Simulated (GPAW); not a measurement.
## A GW chain in GPAW: BeTe (honeycomb monolayer)

The cell holds 2 atoms: 1 Be and 1 Te. Cell: a = 4.035 Å, b = 4.035 Å, c = 11.400 Å, α = 90.0°, β = 90.0°, γ = 120.0°. Vacuum lies along c.

```
method               : DFT, PBE, plane waves, PAW (and 1 further level or step)
program              : GPAW 26.7.0
settings of one run  : cutoff 700 eV, GPAW PAW setups 1.2.1 data release, 9×9×1 k-mesh
cost                 : 5 runs, 7.4 min in all on 8 MPI ranks of Arm Neoverse V2, shared host (the runs of this entry)
notes                : Values taken over the cell’s volume include its vacuum. The start is a generated structure, not a measured one. Limits: no spin-orbit coupling. Bands and cutoff are finite, so the gap is not at the basis limit. The miss can reach some tenths of an eV and take either sign; the mesh is an error of its own.
PBE gap              : 3.06 eV, direct
G0W0 gap on the mesh : 4.88 eV
GW settings          : 9×9×1 mesh, 169 bands, screening to 60 eV, full frequency, Hilbert transform
known limits         : not at the basis limit; no spin-orbit coupling
```

G0W0 moves the gap on the mesh from 3.06 eV to 4.88 eV (+1.82 eV), with Z of 0.77 and 0.77 at the edges. Only 2 of the mesh's irreducible points were corrected, so a valley elsewhere could overtake.

**Quasiparticle gap of MoSeS (2H monolayer (Janus)) in GPAW**

The cell holds 3 atoms: 1 Mo, 1 S and 1 Se. Its edges and angles: a = 3.249 Å, b = 3.249 Å, c = 14.500 Å, α = 90.0°, β = 90.0°, γ = 120.0°. Vacuum lies along c.

```xyz
3
Lattice="3.2493 0.0000 0.0000 -1.6246 2.8140 0.0000 0.0000 0.0000 14.5000" Properties=species:S:1:pos:R:3
Mo    0.0000    1.8760    7.3082
S     1.6246    0.9380    8.8376
Se    1.6246    0.9380    5.6042
```

```
method               : DFT, PBE, plane waves, PAW (and 1 further level or step)
program              : GPAW 26.7.0
settings of one run  : cutoff 550 eV, GPAW PAW setups 1.2.1 data release, 9×9×1 k-mesh
cost                 : 5 runs, 3.4 min in all on 16 MPI ranks of Arm Neoverse V2, shared host (the runs of this entry)
notes                : Values taken over the cell’s volume include its vacuum. The start is a generated structure, not a measured one. Limits: no spin-orbit coupling. Bands and cutoff are finite, so the gap is not at the basis limit. The miss can reach some tenths of an eV and take either sign; the mesh is an error of its own.
PBE gap              : 1.56 eV, direct
G0W0 gap on the mesh : 2.44 eV
GW settings          : 12×12×1 mesh, 139 bands, screening to 60 eV, full frequency, Hilbert transform
known limits         : not at the basis limit; no spin-orbit coupling
```

G0W0 moves the gap on the mesh from 1.56 eV to 2.44 eV (+0.88 eV), with Z of 0.72 and 0.73 at the edges. Only 2 of the mesh's irreducible points were corrected, so a valley elsewhere could overtake.

## A GW chain in GPAW: PtSe2 (1T monolayer)

The cell holds 3 atoms: 1 Pt and 2 Se. Its edges and angles: a = 3.669 Å, b = 3.669 Å, c = 14.100 Å, α = 90.0°, β = 90.0°, γ = 120.0°. Vacuum lies along c.

```xyz
3
Lattice="3.6686 0.0000 0.0000 -1.8343 3.1771 0.0000 0.0000 0.0000 14.1000" Properties=species:S:1:pos:R:3
Pt    0.0000    0.0000    7.0500
Se    0.0000    2.1181    8.3416
Se    1.8343    1.0590    5.7584
```

```
method               : DFT, LDA, plane waves, PAW (and 1 further level or step)
program              : GPAW 26.7.0
settings of one run  : cutoff 550 eV, GPAW PAW setups 1.2.1 data release, 9×9×1 k-mesh
notes                : Values taken over the cell’s volume include its vacuum. The start is a generated structure, not a measured one. Limits: no spin polarisation; no spin-orbit coupling. The calculation has static nuclei and no excitons; a measured gap holds zero-point and thermal motion, which mostly lowers it. With atoms this heavy the missing spin-orbit coupling can matter too. Bands and cutoff are finite, so the gap is not at the basis limit. The miss can reach some tenths of an eV and take either sign; the mesh is an error of its own. The runs have no spin polarisation. For a closed low-spin shell that is the natural state; where a d or f shell is open it is a constraint, and the gap is then not the crystal’s own.
LDA gap              : 1.35 eV, indirect
G0W0 gap on the mesh : 2.37 eV
GW settings          : 9×9×1 mesh, 173 bands, screening to 60 eV, full frequency, Hilbert transform
known limits         : not at the basis limit; no spin polarisation; d states lean on the start; no spin-orbit coupling
```

G0W0 moves the gap on the mesh from 1.35 eV to 2.37 eV (+1.03 eV), with Z of 0.72 and 0.73 at the edges. Only 2 of the mesh's irreducible points were corrected, so a valley elsewhere could overtake.

Wall times in the study that this comes from, which may hold more runs than are used here (GPAW, LDA, PtSe2, 3 atoms), on shared hosts:

| run | k-mesh | cutoff | bands | screening cutoff | frequencies | hardware | wall time |
| --- | --- | --- | --- | --- | --- | --- | --- |
| relaxation | 9×9×1 | 550 eV | – | – | – | 16 MPI ranks of Arm Neoverse V2 | 26 s |
| SCF | 9×9×1 | 450 eV | – | – | – | 16 MPI ranks of Arm Neoverse V2 | 4.8 s |
| bands | – | 450 eV | – | – | – | 16 MPI ranks of Arm Neoverse V2 | 6 s |
| states at fixed density | 9×9×1 | 450 eV | 383 | – | – | 12 MPI ranks of Arm Neoverse V2 | 56 s |
| G0W0 | 9×9×1 | 450 eV | 173 | 60 eV | full frequency | 16 MPI ranks of Arm Neoverse V2 | 87 s |

Each time is that of one step. Some steps read the files of earlier runs, which need not all be listed here.

[Paths, hosts, dates, memory and timing lines, banners, echoed tables and standing remarks are left out of the program output.]

[Logs are printed without paths, hosts, clocks, repeated set-up lines and the standing remarks that a program may print on its own settings, such as how far it seeks lower states.]

[Runs of the session that timed out or met a known fault of the program may be left out.]

[Hosts, paths, dates, database ids (printed as entryN), source tags and the programs' standing remarks are cut or masked in the printed files.]
